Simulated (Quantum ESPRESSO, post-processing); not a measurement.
# 1T-HfS2, 1 layer, stepped through biaxial strain, part 2 of 2

Aim: how the results for 1T-HfS2, 1 layer change with biaxial strain.

Quantum ESPRESSO 7.5; plane-wave DFT, PBE, GBRV ultrasoft pseudopotentials.

So far. Step 6 (Bands along a path, -4 %): Along this path the valence top lies at Γ and the conduction bottom at M. Step 7 (Relaxing the ions, -3 %): The relaxation lowers the energy by 11 meV an atom.

## (9) Relaxing the ions, 3 % (continued)

Step by step:

| step | energy less that of the first step (eV) | largest force (eV/Å) |
| --- | --- | --- |
| 1 | 0.0000 | 0.5269 |
| 2 | -0.0102 | 0.4179 |
| 3 | -0.0188 | 0.2967 |
| 4 | -0.0261 | 0.1128 |
| 5 | -0.0273 | 0.0011 |

The atoms that moved most (Å):

```
atom     dx     dy      dz  length
  S1  0.000  0.000   0.052   0.052
  S3  0.000  0.000  -0.052   0.052
```

The relaxed structure:

```xyz
3
Lattice="3.7634 0.0000 0.0000 -1.8817 3.2592 0.0000 0.0000 0.0000 18.2122" Properties=species:S:1:pos:R:3
S     1.8817    1.0864    7.7146
Hf    0.0000    0.0000    9.1061
S     0.0000    2.1728   10.4975
```

The relaxation lowers the energy by 9 meV an atom.

Numbers from this step:

| Quantity | Value |
| --- | --- |
| free energy | -2823.2770 eV |
| Fermi energy | -1.905 eV |

## (10) Self-consistent run, 3 %

m7.scf.in

```
&control
  prefix = 'm7.scf'
  outdir = './out'
  pseudo_dir = './pseudo'
  calculation = 'scf'
  tprnfor = .true.
/
&system
  ibrav = 0
  nat = 3
  ntyp = 2
  ecutwfc = 40
  ecutrho = 200
  occupations = 'smearing'
  smearing = 'fd'
  degauss = 0.002
  nbnd = 16
/
&electrons
  conv_thr = 1e-09
  mixing_beta = 0.4
  electron_maxstep = 120
  mixing_mode = 'plain'
/
ATOMIC_SPECIES
  S   32.0600  s_pbe_v1.4.uspp.F.UPF
  Hf  178.4900  hf_pbe_v1.uspp.F.UPF
CELL_PARAMETERS angstrom
  3.76339512010000 0.00000000000000 0.00000000000000
  -1.88169756005000 3.25919577838000 0.00000000000000
  0.00000000000000 0.00000000000000 18.21215919100000
ATOMIC_POSITIONS crystal
  S   0.666666666700 0.333333333300 0.423596771100
  Hf  0.000000000000 0.000000000000 0.500000000000
  S   0.333333333300 0.666666666700 0.576403228900
K_POINTS automatic
  12 12 1 0 0 0
```

The run is started by

```
OMP_NUM_THREADS=1 mpirun -n 4 pw.x -nk 4 -in m7.scf.in > m7.scf.out
```

Elapsed: 18 s, on 4 MPI ranks of Intel Xeon Platinum 8375C at 2.90GHz (Ice Lake), shared host; peak memory 0.81 GiB; 72 s of CPU time.

Numbers from this step:

| Quantity | Value |
| --- | --- |
| free energy | -2823.2693 eV |
| Fermi energy | -1.667 eV |
| valence top, on the run's zero | -2.513 eV |
| conduction bottom, on the run's zero | -0.8356 eV |
| gap by band count | 1.678 eV |

## (11) Relaxation with pw.x, 4 %

m8.relax.in

```
&control
  prefix = 'm8.relax'
  outdir = './out'
  pseudo_dir = './pseudo'
  nstep = 40
  forc_conv_thr = 0.0003
  calculation = 'relax'
  tstress = .true.
/
&system
  ibrav = 0
  nat = 3
  ntyp = 2
  ecutwfc = 50
  ecutrho = 250
  occupations = 'smearing'
  smearing = 'fd'
  degauss = 0.002
/
&electrons
  conv_thr = 1e-09
  mixing_beta = 0.4
  electron_maxstep = 120
  mixing_mode = 'plain'
/
&ions
/
ATOMIC_SPECIES
  S   32.0600  s_pbe_v1.4.uspp.F.UPF
  Hf  178.4900  hf_pbe_v1.uspp.F.UPF
CELL_PARAMETERS angstrom
  3.79993293680000 0.00000000000000 0.00000000000000
  -1.89996646840000 3.29083845584000 0.00000000000000
  0.00000000000000 0.00000000000000 18.21215919100000
ATOMIC_POSITIONS crystal
  S   0.666666666700 0.333333333300 0.420761194600
  Hf  0.000000000000 0.000000000000 0.500000000000
  S   0.333333333300 0.666666666700 0.579238805400
K_POINTS automatic
  12 12 1 0 0 0
```

The run is started by

```
OMP_NUM_THREADS=1 mpirun -n 4 pw.x -nk 4 -in m8.relax.in > m8.relax.out
```

It took 1.9 min on 4 MPI ranks; peak memory 1 GiB.

Step by step:

```
step  energy less that of the first step (eV)  largest force (eV/Å)
   1                                   0.0000                0.6781
   2                                  -0.0171                0.5446
   3                                  -0.0315                0.3959
   4                                  -0.0446                0.1699
   5                                  -0.0475                0.0024
   6                                  -0.0475                0.0000
```

The atoms that moved most (Å):

```
atom     dx     dy      dz  length
  S1  0.000  0.000   0.069   0.069
  S3  0.000  0.000  -0.069   0.069
```

Final coordinates:

```xyz
3
Lattice="3.7999 0.0000 0.0000 -1.9000 3.2908 0.0000 0.0000 0.0000 18.2122" Properties=species:S:1:pos:R:3
S     1.9000    1.0969    7.7324
Hf    0.0000    0.0000    9.1061
S     0.0000    2.1939   10.4798
```

The relaxation lowers the energy by 16 meV an atom.

Read from the output:

- free energy: -2823.2333 eV
- Fermi energy: -1.503 eV

## (12) Ground state, 4 %

m8.scf.in

```
&control
  prefix = 'm8.scf'
  outdir = './out'
  pseudo_dir = './pseudo'
  calculation = 'scf'
  tprnfor = .true.
/
&system
  ibrav = 0
  nat = 3
  ntyp = 2
  ecutwfc = 40
  ecutrho = 200
  occupations = 'smearing'
  smearing = 'fd'
  degauss = 0.002
  nbnd = 16
/
&electrons
  conv_thr = 1e-09
  mixing_beta = 0.4
  electron_maxstep = 120
  mixing_mode = 'plain'
/
ATOMIC_SPECIES
  S   32.0600  s_pbe_v1.4.uspp.F.UPF
  Hf  178.4900  hf_pbe_v1.uspp.F.UPF
CELL_PARAMETERS angstrom
  3.79993293680000 0.00000000000000 0.00000000000000
  -1.89996646840000 3.29083845584000 0.00000000000000
  0.00000000000000 0.00000000000000 18.21215919100000
ATOMIC_POSITIONS crystal
  S   0.666666666700 0.333333333300 0.424572340400
  Hf  0.000000000000 0.000000000000 0.500000000000
  S   0.333333333300 0.666666666700 0.575427659600
K_POINTS automatic
  12 12 1 0 0 0
```

The run is started by

```
OMP_NUM_THREADS=1 mpirun -n 4 pw.x -nk 4 -in m8.scf.in > m8.scf.out
```

Elapsed: 17 s, on 4 MPI ranks; peak memory 0.82 GiB.

Read from the output:

* free energy: -2823.2257 eV
* Fermi energy: -1.508 eV
* valence top, on the run's zero: -2.630 eV
* conduction bottom, on the run's zero: -0.8599 eV
* gap by band count: 1.770 eV

## (13) The series side by side

The series in one table, energies over the lowest:

```csv
biaxial strain,energy (eV),gap along the path (eV),upper vacuum level over the valence top of the mesh (eV),lower vacuum level over that top (eV)
-4 %,0.1149,0.8105,6.092,6.092
-3 %,0.0625,0.9601,6.192,6.192
-2 %,0.0264,1.101,6.284,6.284
-1 %,0.0060,1.232,6.37,6.37
0 %,0.0000,1.355,6.447,6.447
1 %,0.0078,1.47,6.517,6.517
2 %,0.0285,1.578,6.579,6.579
3 %,0.0609,1.678,6.635,6.635
4 %,0.1046,1.77,6.684,6.684
```

## (14) The arithmetic

A parabola through the energies within ±2 % has E = 68.45 eV × ε² +0.060 eV × ε; for the curvature, over A = 11.562 Å² this is 68.45 × 1/11.562 × 16.02 = 95 N/m.

## (15) What came out

```json
{"C11 + C12": "95 N/m", "gap along the path, at -4 % and at 4 %": "0.81, 1.77 eV", "upper vacuum level over the valence top of the mesh, at -4 % and at 4 %": "6.09, 6.68 eV", "lower vacuum level over that top, at -4 % and at 4 %": "6.09, 6.68 eV"}
```

In words: The series holds 9 members; C11 + C12: 95 N/m (PBE, GBRV ultrasoft). The energy is lowest near zero strain. From -4 % to 4 % the gap along the path rises from 0.81 to 1.77 eV. From -4 % to 4 % the upper vacuum level over the valence top of the mesh rises from 6.09 to 6.68 eV. From -4 % to 4 % the lower vacuum level over that top rises from 6.09 to 6.68 eV. Semilocal gaps are too small; the 1×1 cell can't ripple over many cells under compression as a free sheet would. No spin-orbit coupling.

[Logs are printed without paths, hosts, clocks, repeated set-up lines and the standing remarks that a program may print on its own settings, such as how far it seeks lower states.]

[Hosts, paths, dates, database ids (printed as entryN), source tags and the programs' standing remarks are cut or masked in the printed files.]

[Maps of the electrostatic potential energy from the unnamed code leave out the sawtooth potential of an applied field or a dipole correction, so their vacuum need not be flat; planar profiles and work functions include it.]
